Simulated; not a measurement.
# Stack of 1T-GeTe2 under 1T-VSeTe, upper layer turned by 180° in a perpendicular field, part 3 of 4

Aim: how the stack of 1T-GeTe2 under 1T-VSeTe, upper layer turned by 180° screens a field along its normal, and what the field does to its bands. A positive field points along +c.

Plane-wave DFT, PBE+U-D4, built-in PAW.

So far. Step 5 (Single point, field -0.05 V/Å): The dipole is -0.118 e·Å, -0.0404 e·Å from its value without field. Step 6 (Atoms held, field 0.1 V/Å): The dipole is 0.00289 e·Å, 0.0809 e·Å from its value without field.

### 7. Atoms held, field 0.2 V/Å

The input, input.yaml:

```yaml
crystal:
  lattice:
    - [3.6791500018, 0.0, 0.0]
    - [-1.8395750009, 3.1862373659, 0.0]
    - [0.0, 0.0, 28.0805941031]
  atoms:
    - { symbol: Te, position: [0.6666666667, 0.3333333333, 0.3205060394], spin: 0.01 }
    - { symbol: Ge, position: [0.0, 0.0, 0.3857235193] }
    - { symbol: Te, position: [0.3333333333, 0.6666666667, 0.4507761167] }
    - { symbol: Te, position: [0.6666666667, 0.3333333333, 0.563420695], spin: -0.16 }
    - { symbol: V, position: [0.3333333333, 0.6666666667, 0.6315822455], spin: 1.88 }
    - { symbol: Se, position: [0.0, 0.0, 0.6794939606], spin: -0.17 }
magnetization:
  spin_polarized: true
kpoints:
  mp_grid: { grid: [18, 18, 1] }
  band_path:
    path: [[0, 0, 0], [0.5, 0, 0], [0.33333333, 0.33333333, 0], [0, 0, 0]]
    npoints: 16
hamiltonian:
  xc: pbe
  dispersion: d4
  hubbard: { sites: [{ species: V, l: d, u_eff: 3.0 }] }
scf:
  occupations: { method: fermi_dirac, width: 0.02585 }
  convergence: { dr2_threshold: 1.0e-10 }
efield:
  axis: 3
  dipole_correction: true
  ramp_position: 0.9608
  ramp_width: 0.0719
  amplitude: 0.2
output:
  write_potential: true
  write_density: true
  volumetric_format: npy
```

On the command line:

```bash
$ dft run input.yaml --threads 4 --pin off --max-ram 12288MiB --backend cpu --events-out ev --progress --plain --runs-dir out
```

Numbers of over 12 decimals in the logs are rounded to 6 here.

The log of the run:

```text
[...]
Crystal: 6 atoms, lattice volume = 329.179 Å³
Basis set: ecut = 420 eV, 6417 PW (Γ)
Bands: 56, of which v1, the nominal top of the filled ones, is band 46 counted from 1 (45 counted from 0)
Symmetry: 6 space group operations
k-points: 37 of 324 (time reversal used)
[...]
Starting moments: Σ|m| = 2.22 μB on 4 of 6 sites
[...]
k-point 1 ↑: bands = [... 42 lower, 1.7901, 2.2448, 2.5541, 2.6704, 3.0539, 3.2220, 3.3684, 4.7609, ... 6 higher]
  k-point 2 ↑: bands = [... 42 lower, 1.4417, 1.6626, 2.0796, 2.5025, 2.9701, 3.2562, 3.4949, 4.3633, ... 6 higher]
  k-point 36 ↓: bands = [... 42 lower, 0.0815, 0.3296, 0.4876, 1.2145, 4.3100, 4.4685, 4.7034, 4.9037, ... 6 higher]
Occupation matrices written to <dir>
[key lines of the parts left out:]
SCF converged after 80 iterations
Magnetization: 1.6464 μB (46.3232 up, 44.6768 down)
Free energy (F): -33617.137067 eV
Fermi energy:    1.700738 eV
Dipole field:    D = 0.046090 V/Å  (p = 0.083844 e·Å, saw-weighted, corrected)
```

It took 11 min on 4 threads of Arm Neoverse V1, shared host; peak memory 6.6 GiB.

The dipole is 0.0838 e·Å, 0.162 e·Å from its value without field.

### 8. Atoms held, field 0.3 V/Å

Edit input.yaml of step 7 so:

```diff
@@ -29,6 +29,8 @@
   dipole_correction: true
-  ramp_position: 0.9608
-  ramp_width: 0.0719
-  amplitude: 0.2
+  ramp_position: 0.9583
+  ramp_width: 0.077
+  amplitude: 0.3
 output:
+  dos: { projected: true, e_range: [-6, 5] }
+  bader: true
   write_potential: true
@@ -36 +38,2 @@
   volumetric_format: npy
+  elf: true
```

The log of the run:

```text
[...]
Crystal: 6 atoms, lattice volume = 329.179 Å³
Basis set: ecut = 420 eV, 6417 PW (Γ)
Bands: 56, of which v1, the nominal top of the filled ones, is band 46 counted from 1 (45 counted from 0)
Symmetry: 6 space group operations
k-points: 37 of 324 (time reversal used)
[...]
Starting moments: Σ|m| = 2.22 μB on 4 of 6 sites
[...]
Occupation matrices written to <dir>
--- Bader charges: 6 sites ---
  site symbol  charge [e]  shift [e]    m [muB]
     0     Te     -0.2107     0.0000    -0.0074
     1     Ge      0.3706     0.0000    -0.0011
     2     Te     -0.1419     0.0000    -0.0101
     3     Te     -0.5087     0.0015    -0.2242
     4      V      1.2485     0.0008     2.0655
     5     Se     -0.7578     0.0007    -0.1804
  estimated error of the sums over rays = 5.9e-4 e
[key lines of the parts left out:]
SCF converged after 88 iterations
Magnetization: 1.6424 μB (46.3212 up, 44.6788 down)
Free energy (F): -33617.149502 eV
Fermi energy:    1.692018 eV
Dipole field:    D = 0.090627 V/Å  (p = 0.164864 e·Å, saw-weighted, corrected)
```

The job ended after 14 min (4 threads; peak memory 6.6 GiB).

The dipole is 0.165 e·Å, 0.243 e·Å from its value without field.

### 9. Response, atoms held

This step: plane-wave DFT, PBE+U-D4, built-in PAW; response to a field along the normal, atoms held.

The dipoles give the slope, and the difference of two potentials shows where the field is screened.

This step gave:

```
equivalent conductor thickness p/(ε₀AE) : 12.49 Å
distance between the outer atoms        : 10.08 Å
```

The dipole of the cell by applied field:

| applied field (V/Å) | dipole of the cell (e·Å) |
| --- | --- |
| -0.050 | -0.118 |
| 0.000 | -0.0780 |
| 0.050 | -0.0376 |
| 0.100 | 0.00289 |
| 0.200 | 0.0838 |
| 0.300 | 0.165 |

Table of total moment by applied field:

| applied field (V/Å) | total moment (μB) |
| --- | --- |
| -0.050 | 1.66 |
| 0.000 | 1.65 |
| 0.050 | 1.65 |
| 0.100 | 1.65 |
| 0.200 | 1.65 |
| 0.300 | 1.64 |

Local field over the applied field, running mean. From the potentials at -0.05 and 0.05 V/Å; running mean over 2.5 Å. The local field over applied field by z:

| z (Å) | local field over applied field |
| --- | --- |
| 4.5 | 0.997 |
| 5.0 | 0.992 |
| 5.5 | 0.977 |
| 6.0 | 0.941 |
| 6.5 | 0.860 |
| 7.0 | 0.723 |
| 7.5 | 0.548 |
| 8.0 | 0.368 |
| 8.5 | 0.203 |
| 9.0 | 0.0797 |
| 9.5 | 0.0204 |
| 10.0 | 0.00456 |
| 10.5 | 1.4e-4 |
| 11.0 | 0.00261 |
| 11.5 | 0.00856 |
| 12.0 | 0.00769 |
| 12.5 | 0.00293 |
| 13.0 | 6.8e-4 |
| 13.5 | -0.00313 |
| 14.0 | -0.00855 |
| 14.5 | -0.0101 |
| 15.0 | -0.00633 |
| 15.5 | 0.00304 |
| 16.0 | 0.0179 |
| 16.5 | 0.0301 |
| 17.0 | 0.0348 |
| 17.5 | 0.0318 |
| 18.0 | 0.0363 |
| 18.5 | 0.0597 |
| 19.0 | 0.133 |
| 19.5 | 0.270 |
| 20.0 | 0.446 |
| 20.5 | 0.625 |
| 21.0 | 0.787 |
| 21.5 | 0.904 |
| 22.0 | 0.963 |
| 22.5 | 0.987 |
| 23.0 | 0.996 |
| 23.5 | 0.999 |

Electrons, planar mean, per unit field. The induced electron density by z:

z (Å), induced electron density (e/Å³ per V/Å) and a bar from the least value:
```
      4.5    0.00001 ################
      5.0    0.00004 ################
      5.5    0.00011 ################
      6.0    0.00029 #################
      6.5    0.00075 ###################
      7.0    0.00171 #######################
      7.5    0.00313 #############################
      8.0    0.00326 ##############################
      8.5    0.00116 #####################
      9.0    0.00049 ##################
      9.5    0.00037 #################
     10.0   -0.00019 ###############
     10.5   -0.00032 ##############
     11.0    0.00007 ################
     11.5    0.00017 ################
     12.0   -0.00014 ###############
     12.5    0.00004 ################
     13.0    0.00011 ################
     13.5    0.00002 ################
     14.0    0.00006 ################
     14.5    0.00010 ################
     15.0   -0.00004 ###############
     15.5   -0.00020 ###############
     16.0   -0.00027 ##############
     16.5   -0.00030 ##############
     17.0   -0.00007 ###############
     17.5    0.00027 #################
     18.0    0.00053 ##################
     18.5   -0.00039 ##############
     19.0   -0.00087 ############
     19.5   -0.00170 ########
     20.0   -0.00349 
     20.5   -0.00272 ###
     21.0   -0.00127 ##########
     21.5   -0.00049 #############
     22.0   -0.00017 ###############
     22.5   -0.00006 ###############
     23.0   -0.00002 ###############
     23.5   -0.00001 ###############
```

By hand: between -0.05 and 0.05 V/Å the dipole changes by 0.08088 e·Å, a slope of 0.8088 e·Å²/V. A perfect conductor of thickness t has p = ε₀AEt, so t = 180.95 × 0.8088 / 11.723 = 12.49 Å (e/ε₀ = 180.95 V·Å, A in Å²).

The induced dipole is that of a conductor 12.49 Å thick.

### 10. Field on, atoms free, field 0.1 V/Å

This step: plane-wave DFT, PBE+U-D4, built-in PAW.

Now the atoms may follow the field. A weak field makes forces of meV/Å to tens of meV/Å, so the force tolerance is set well below the usual one.

input.yaml, the sections that differ from step 8:

```yaml
kpoints:
  mp_grid: { grid: [12, 12, 1] }
efield:
  axis: 3
  dipole_correction: true
  ramp_position: 0.9608
  ramp_width: 0.0719
  amplitude: 0.1
relax:
  f_tol: 0.001
  max_steps: 60
output:
  write_potential: true
  write_density: true
  volumetric_format: npy
# crystal, magnetization, hamiltonian, scf: as in step 8
```

The log of the run:

```text
[...]
Crystal: 6 atoms, lattice volume = 329.179 Å³
Basis set: ecut = 420 eV, 6417 PW (Γ), exchange–correlation on 50×50×384 points (8 copies of the dense FFT grid, shifted against one another)
Bands: 56, of which v1, the nominal top of the filled ones, is band 46 counted from 1 (45 counted from 0)
Symmetry: 6 space group operations
k-points: 19 of 144 (time reversal used)
[...]
Starting moments: Σ|m| = 2.22 μB on 4 of 6 sites
[...]
SCF iter   1: F=—  HF=-33617.419025 eV  |F-HF|=—  |Δ(HF+E_count)|=         —  Δρ=3.04e-2 (↑3.04e-2 ↓1.00e-2)  dr2=4.20e1  dr2_m=8.89e-1  M=2.480 μB ∫|m|=3.315 μB  β_m=0.30  ethr=3.10e-3  p=0.081 e·Å  D=4.47e-2 V/Å  ΔV_dip=-1.25 eV  dr2_dipole=1.82e1  V_vac-E_F(+/−)=6.45/5.17 eV  ⟨swp⟩=9.7  Hψ=9196  notcnv=0
[...]
SCF iter  69: F=-33617.132093 eV  HF=-33617.132093 eV  |F-HF|=7.28e-11  |Δ(HF+E_count)|=   1.04e-9  Δρ=3.29e-8 (↑3.29e-8 ↓2.46e-8)  dr2=9.02e-12  dr2_m=1.04e-12  M=1.711 μB ∫|m|=2.705 μB  ethr=1.00e-12  p=0.003 e·Å  D=1.61e-3 V/Å  ΔV_dip=-0.05 eV  dr2_dipole=5.20e-13  V_vac-E_F(+/−)=6.51/4.01 eV  ⟨swp⟩=6.3  Hψ=9577  notcnv=0
SCF 1 converged in 69 iterations: F = -33617.132093 eV  dr2 = 9.02e-12
[...]
relax step   1: F+E_penalty+E_count = -33617.13209271 eV  Δ(F+E_penalty+E_count) = +0.000e0 eV  max|allowed force component| = 1.973e-2 eV/Å  Δτ_max = 0.0000 Å  (69 SCF iters, accepted)
[...]
SCF iter  15: F=-33617.132142 eV  HF=-33617.132142 eV  |F-HF|=7.28e-12  |Δ(HF+E_count)|=  1.24e-10  Δρ=8.00e-8 (↑8.00e-8 ↓5.25e-8)  dr2=5.08e-11  dr2_m=3.96e-12  M=1.714 μB ∫|m|=2.707 μB  ethr=1.00e-12  p=0.003 e·Å  D=1.68e-3 V/Å  ΔV_dip=-0.05 eV  dr2_dipole=1.05e-11  V_vac-E_F(+/−)=6.51/4.02 eV  ⟨swp⟩=6.0  Hψ=9674  notcnv=0
SCF 2 converged in 15 iterations: F = -33617.132142 eV  dr2 = 5.08e-11
relax step   2: F+E_penalty+E_count = -33617.13214197 eV  Δ(F+E_penalty+E_count) = -4.926e-5 eV  max|allowed force component| = 7.596e-3 eV/Å  Δτ_max = 0.0058 Å  (15 SCF iters, accepted)
SCF iter   1: F=—  HF=-33617.131990 eV  |F-HF|=—  |Δ(HF+E_count)|=         —  Δρ=2.20e-4 (↑2.20e-4 ↓1.09e-4)  dr2=8.66e-5  dr2_m=4.96e-5  M=1.713 μB ∫|m|=2.706 μB  β_m=1.00  ethr=1.71e-6  p=0.003 e·Å  D=1.68e-3 V/Å  ΔV_dip=-0.05 eV  dr2_dipole=2.42e-6  V_vac-E_F(+/−)=6.51/4.02 eV  ⟨swp⟩=6.2  Hψ=4746  notcnv=0  defer=88
[...]
SCF iter  16: F=-33617.132151 eV  HF=-33617.132151 eV  |F-HF|=5.82e-11  |Δ(HF+E_count)|=  8.73e-11  Δρ=5.72e-8 (↑5.72e-8 ↓4.01e-8)  dr2=2.00e-11  dr2_m=1.39e-12  M=1.712 μB ∫|m|=2.705 μB  ethr=1.00e-12  p=0.003 e·Å  D=1.71e-3 V/Å  ΔV_dip=-0.05 eV  dr2_dipole=5.50e-15  V_vac-E_F(+/−)=6.51/4.02 eV  ⟨swp⟩=6.1  Hψ=8438  notcnv=0
SCF 3 converged in 16 iterations: F = -33617.132151 eV  dr2 = 2.00e-11
relax step   3: F+E_penalty+E_count = -33617.13215080 eV  Δ(F+E_penalty+E_count) = -8.830e-6 eV  max|allowed force component| = 3.069e-3 eV/Å  Δτ_max = 0.0044 Å  (16 SCF iters, accepted)
SCF iter   1: F=—  HF=-33617.132068 eV  |F-HF|=—  |Δ(HF+E_count)|=         —  Δρ=6.45e-5 (↑6.45e-5 ↓3.31e-5)  dr2=6.37e-6  dr2_m=4.20e-6  M=1.712 μB ∫|m|=2.706 μB  β_m=1.00  ethr=9.38e-8  p=0.003 e·Å  D=1.71e-3 V/Å  ΔV_dip=-0.05 eV  dr2_dipole=4.12e-9  V_vac-E_F(+/−)=6.51/4.02 eV  ⟨swp⟩=4.5  Hψ=4602  notcnv=0  defer=100
[...]
SCF iter  12: F=-33617.132155 eV  HF=-33617.132155 eV  |F-HF|=1.46e-11  |Δ(HF+E_count)|=  2.11e-10  Δρ=6.38e-8 (↑6.38e-8 ↓4.31e-8)  dr2=1.74e-11  dr2_m=3.08e-12  M=1.712 μB ∫|m|=2.706 μB  ethr=1.00e-12  p=0.003 e·Å  D=1.72e-3 V/Å  ΔV_dip=-0.05 eV  dr2_dipole=1.57e-12  V_vac-E_F(+/−)=6.51/4.02 eV  ⟨swp⟩=6.0  Hψ=8634  notcnv=0
SCF 4 converged in 12 iterations: F = -33617.132155 eV  dr2 = 1.74e-11
relax step   4: F+E_penalty+E_count = -33617.13215470 eV  Δ(F+E_penalty+E_count) = -3.902e-6 eV  max|allowed force component| = 3.102e-4 eV/Å  Δτ_max = 0.0015 Å  (12 SCF iters, accepted)
[...]
the band table was solved once a step of the walk had ended and its energy, with any forces and stress, was formed, with the checks that follow a solve (8913 applications of the Hamiltonian). They found nothing against the state; the energy, forces and stress were not computed again (output.eigenvalues in the input reference)
[...]
SCF converged after 12 iterations
Stability not checked: this state was not tested for a lower state beside it, because the mixer in use, unlike msr1, does not test its closes by its own steps (another_mixer; see scf.mixing.algorithm and scf.lower_state_search)
Magnetization: 1.7125 μB (46.3562 up, 44.6438 down)
Absolute magnetization: 2.6954 μB (∫|ρ↑−ρ↓|, with the PAW one-centre terms)
[...]
Per-site moments (μB) at R_I (Å): [(0.00281554, 1.156835), (0.00238271, 1.154674), (0.00123475, 1.154674), (-0.161536, 1.180584), (1.880706, 1.036830), (-0.167728, 1.036830)]
Free energy (F): -33617.132155 eV
[...]
Internal energy: -33617.123363 eV  (E = F + TS)
E sigma→0 (E₀):  -33617.127759 eV
Entropy (-TS):   -0.008792 eV (-1.465 meV/atom)
Fermi energy:    1.698046 eV
Dipole field:    D = 0.001716 V/Å  (p = 0.003122 e·Å, saw-weighted, corrected)
Work function:   not extracted (applied field tilts the vacuum); planar V_es + V_field profile in the machine report
[...]
--- Forces (eV/Å), atoms counted from 1 ---
  atom   1  Te     0.00000000     0.00000000     0.00031029
  atom   2  Ge    -0.00000000     0.00000000    -0.00021097
  atom   3  Te    -0.00000000    -0.00000000     0.00015725
  atom   4  Te     0.00000000     0.00000000     0.00003378
  atom   5  V     -0.00000000     0.00000000    -0.00008738
  atom   6  Se    -0.00000000    -0.00000000    -0.00020218
  max |Σ_I F_I| component: 7.88e-7 eV/Å
--- Band table (eV; the first three rows and the last of 38) ---
  k-point 0 ↑: bands = [... 42 lower, 1.9409, 2.5244, 2.5244, 3.0756, 3.0756, 3.0767, 3.0874, 4.9662, ... 6 higher]
  k-point 1 ↑: bands = [... 42 lower, 1.6144, 1.9418, 2.3852, 2.5312, 3.0143, 3.2613, 3.4876, 4.5658, ... 6 higher]
  k-point 2 ↑: bands = [... 42 lower, 1.0354, 1.2551, 1.5724, 2.3324, 2.8153, 3.0233, 3.3267, 4.0376, ... 6 higher]
  k-point 18 ↓: bands = [... 42 lower, 0.0857, 0.3264, 0.4940, 1.2283, 4.3117, 4.4752, 4.7072, 4.9246, ... 6 higher]
Occupation matrices written to <dir>
[...]
--- Relaxed structure (4 steps of the walk, 4 accepted, 0 SCFs on fresh bases) ---
  F+E_penalty+E_count = -33617.13215470 eV   max|allowed force component| = 3.102e-4 eV/Å
  atoms:
    - { symbol: Te, position: [0.666667, 0.333333, 0.320574] }
    - { symbol: Ge, position: [0, 0, 0.385782] }
    - { symbol: Te, position: [0.333333, 0.666667, 0.450705] }
    - { symbol: Te, position: [0.666667, 0.333333, 0.563324] }
    - { symbol: V, position: [0.333333, 0.666667, 0.631631] }
    - { symbol: Se, position: [0, 0, 0.679486] }
[...]
SCF iter   1: F=—  HF=-33617.294515 eV  |F-HF|=—  |Δ(HF+E_count)|=         —  Δρ=2.77e-2 (↑2.77e-2 ↓1.11e-2)  dr2=4.25e1  dr2_m=6.78e-1  M=2.490 μB ∫|m|=3.251 μB  β_m=0.30  ethr=3.10e-3  p=0.081 e·Å  D=4.47e-2 V/Å  ΔV_dip=-1.25 eV  dr2_dipole=1.84e1  V_vac-E_F(+/−)=6.46/5.17 eV  ⟨swp⟩=9.7  Hψ=9204  notcnv=0
[...]
SCF iter  96: F=-33617.132155 eV  HF=-33617.132155 eV  |F-HF|=1.24e-10  |Δ(HF+E_count)|=  1.09e-10  Δρ=2.11e-8 (↑2.11e-8 ↓8.31e-9)  dr2=7.18e-12  dr2_m=2.45e-13  M=1.712 μB ∫|m|=2.706 μB  ethr=1.00e-12  p=0.003 e·Å  D=1.72e-3 V/Å  ΔV_dip=-0.05 eV  dr2_dipole=6.67e-13  V_vac-E_F(+/−)=6.51/4.02 eV  ⟨swp⟩=1.8  Hψ=4579  notcnv=0
SCF 1 converged in 96 iterations: F = -33617.132155 eV  dr2 = 7.18e-12
Symmetry: 2 space group operations
k-points: 43 of 144 (time reversal used)
[...]
SCF iter   4: F=—  HF=-33617.132155 eV  |F-HF|=—  |Δ(HF+E_count)|=   1.51e-3  Δρ=3.23e-5 (↑3.23e-5 ↓1.14e-5)  dr2=7.44e-5  dr2_m=4.84e-7  M=1.713 μB ∫|m|=2.706 μB  ethr=1.10e-6  p=0.003 e·Å  D=1.68e-3 V/Å  ΔV_dip=-0.05 eV  dr2_dipole=2.01e-5  V_vac-E_F(+/−)=6.51/4.01 eV  ⟨swp⟩=1.0  Hψ=11132  notcnv=0
[...]
SCF converged after 12 iterations
[...]
Magnetization: 1.7125 μB (46.3562 up, 44.6438 down)
Absolute magnetization: 2.6954 μB (∫|ρ↑−ρ↓|, with the PAW one-centre terms)
[...]
Per-site moments (μB) at R_I (Å): [(0.00281554, 1.156835), (0.00238271, 1.154674), (0.00123475, 1.154674), (-0.161536, 1.180584), (1.880706, 1.036830), (-0.167728, 1.036830)]
Free energy (F): -33617.132155 eV
[...]
Internal energy: -33617.123363 eV  (E = F + TS)
E sigma→0 (E₀):  -33617.127759 eV
Entropy (-TS):   -0.008792 eV (-1.465 meV/atom)
Fermi energy:    1.698046 eV
Dipole field:    D = 0.001716 V/Å  (p = 0.003122 e·Å, saw-weighted, corrected)
Work function:   not extracted (applied field tilts the vacuum); planar V_es + V_field profile in the machine report
[...]
--- Forces (eV/Å), atoms counted from 1 ---
  atom   1  Te     0.00000000     0.00000000     0.00031029
  atom   2  Ge    -0.00000000     0.00000000    -0.00021097
  atom   3  Te    -0.00000000    -0.00000000     0.00015725
  atom   4  Te     0.00000000     0.00000000     0.00003378
  atom   5  V     -0.00000000     0.00000000    -0.00008738
  atom   6  Se    -0.00000000    -0.00000000    -0.00020218
  max |Σ_I F_I| component: 7.88e-7 eV/Å
--- Band table (eV; the first three rows and the last of 38) ---
  k-point 0 ↑: bands = [... 42 lower, 1.9409, 2.5244, 2.5244, 3.0756, 3.0756, 3.0767, 3.0874, 4.9662, ... 6 higher]
  k-point 1 ↑: bands = [... 42 lower, 1.6144, 1.9418, 2.3852, 2.5312, 3.0143, 3.2613, 3.4876, 4.5658, ... 6 higher]
  k-point 2 ↑: bands = [... 42 lower, 1.0354, 1.2551, 1.5724, 2.3324, 2.8153, 3.0233, 3.3267, 4.0376, ... 6 higher]
  k-point 18 ↓: bands = [... 42 lower, 0.0857, 0.3264, 0.4940, 1.2283, 4.3117, 4.4752, 4.7072, 4.9246, ... 6 higher]
--- Relaxed structure (4 steps of the walk, 4 accepted, 0 SCFs on fresh bases) ---
  F+E_penalty+E_count = -33617.13215470 eV   max|allowed force component| = 3.102e-4 eV/Å
  atoms:
    - { symbol: Te, position: [0.666667, 0.333333, 0.320574] }
    - { symbol: Ge, position: [0, 0, 0.385782] }
    - { symbol: Te, position: [0.333333, 0.666667, 0.450705] }
    - { symbol: Te, position: [0.666667, 0.333333, 0.563324] }
    - { symbol: V, position: [0.333333, 0.666667, 0.631631] }
    - { symbol: Se, position: [0, 0, 0.679486] }
```

Wall time 15 min (4 threads); peak memory 3.5 GiB.

Hardly anything moved in the relaxation; the energy changed by under 0.2 meV an atom.

Numbers from this step:

| Property | Result |
| --- | --- |
| energy at zero smearing | -33617.1278 eV |
| total moment | 1.712 μB |
| site moments | 0.002816, 0.002383, 0.001235, -0.1615, 1.881, -0.1677 μB |
| dipole along the normal | 0.003122 e·Å |

The relaxation took 5 steps and lowered the energy by 6.2e-5 eV; the largest force on the free atoms ends at 3.1e-4 eV/Å.

The dipole is 0.00312 e·Å, 0.0811 e·Å from its value without field.

### 11. Field on, atoms free, field -0.1 V/Å

The opposite sign, again from the field-free geometry; the difference of the two cancels what relaxes without a field.

Edit input.yaml of step 10 so:

```diff
@@ -28,3 +28,3 @@
   ramp_width: 0.0719
-  amplitude: 0.1
+  amplitude: -0.1
 relax:
```

The log of the run:

```text
[...]
Crystal: 6 atoms, lattice volume = 329.179 Å³
Basis set: ecut = 420 eV, 6417 PW (Γ), exchange–correlation on 50×50×384 points (8 copies of the dense FFT grid, shifted against one another)
Bands: 56, of which v1, the nominal top of the filled ones, is band 46 counted from 1 (45 counted from 0)
Symmetry: 6 space group operations
[...]
F+E_penalty+E_count = -33617.14771154 eV   max|allowed force component| = 4.436e-4 eV/Å
  atoms:
    - { symbol: Te, position: [0.666667, 0.333333, 0.320556] }
    - { symbol: Ge, position: [0, 0, 0.385688] }
    - { symbol: Te, position: [0.333333, 0.666667, 0.450692] }
    - { symbol: Te, position: [0.666667, 0.333333, 0.563375] }
    - { symbol: V, position: [0.333333, 0.666667, 0.631639] }
    - { symbol: Se, position: [0, 0, 0.679553] }
[key lines of the parts left out:]
SCF converged after 11 iterations
Magnetization: 1.7203 μB (46.3601 up, 44.6399 down)
Free energy (F): -33617.147712 eV
Fermi energy:    1.708961 eV
Dipole field:    D = -0.087228 V/Å  (p = -0.158681 e·Å, saw-weighted, corrected)
```

The job ended after 12 min (4 threads; peak memory 3.5 GiB).

No atom moved by 0.005 Å in the relaxation.

Numbers from this step:

```
energy at zero smearing : -33617.1433 eV
total moment            : 1.720 μB
site moments            : 0.002412, 0.002364, 7.46e-4, -0.1594, 1.883, -0.1653 μB
dipole along the normal : -0.1587 e·Å
```

The relaxation took 5 steps and lowered the energy by 3.7e-5 eV; the largest force on the free atoms ends at 4.4e-4 eV/Å.

The dipole is -0.159 e·Å, -0.0807 e·Å from its value without field.

(Part 3 of 4 ends here.)

[Logs are printed without paths, hosts, clocks, repeated set-up lines and the standing remarks that a program may print on its own settings, such as how far it seeks lower states.]

[Hosts, paths, dates, database ids (printed as entryN), source tags and the programs' standing remarks are cut or masked in the printed files.]

[Maps of the electrostatic potential energy from the program leave out the sawtooth potential of an applied field or a dipole correction, so their vacuum need not be flat; planar profiles and work functions include it.]
